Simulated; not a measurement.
```yaml
crystal:
  lattice:
    - [4.126, 0.0, 0.0]
    - [-2.063, 3.573220816, 0.0]
    - [0.0, 0.0, 5.11]
  atoms:
    - { symbol: Ru, position: [0.0, 0.0, 0.5], spin: 1.0 }
    - { symbol: Ge, position: [0.666666667, 0.333333333, 0.7919] }
    - { symbol: Ge, position: [0.333333333, 0.666666667, 0.2081] }
    - { symbol: Cu, position: [0.666666667, 0.333333333, 0.2931], spin: 0.6 }
    - { symbol: Cu, position: [0.333333333, 0.666666667, 0.7069], spin: 0.6 }
magnetization:
  spin_polarized: true
kpoints:
  mp_grid: { grid: [8, 8, 5] }
scf:
  occupations: { method: fermi_dirac, width: 0.05 }
hamiltonian:
  xc: pbesol
  pseudopotentials: { kind: paw, paw: { folder: soft_1 }, xc_functional: pbe }
relax:
  f_tol: 0.015
  max_steps: 70
  cell: {}
output:
  forces: true
  stress: true
# title: Cu2Ge2Ru, from a guessed structure to a relaxed one
# method: DFT, PBEsol, plane-wave PAW, files of the set soft_1, scalar-relativistic, ferromagnetic start, cell and ions relaxed at zero pressure; PAW set soft_1
# program: unnamed code
# settings: cutoff 420 eV, 8×8×5 k-mesh, Fermi-Dirac occupations, smearing width 0.05 eV, collinear spin, PAW set soft 1, starting moments 1 0 0 0.6 0.6 μB
# cost: 1 run, 66 s in all on 4 threads of Arm Neoverse V1, shared host (the runs of this entry)
# notes: The program’s warnings: seeded moment not kept.
# space group, relaxed: P-3m1
# conventional cell: a = 4.014, b = 4.014, c = 5.229 Å; α = 90.0°, β = 90.0°, γ = 120.0°
# volume per atom: 14.60 Å³ (guess 15.07)
# total moment: 0.00 μB in the cell of 5 atoms
```

[Logs are printed without paths, hosts, clocks, repeated set-up lines and the standing remarks that a program may print on its own settings, such as how far it seeks lower states.]

[Hosts, paths, dates, database ids (printed as entryN), source tags and the programs' standing remarks are cut or masked in the printed files.]
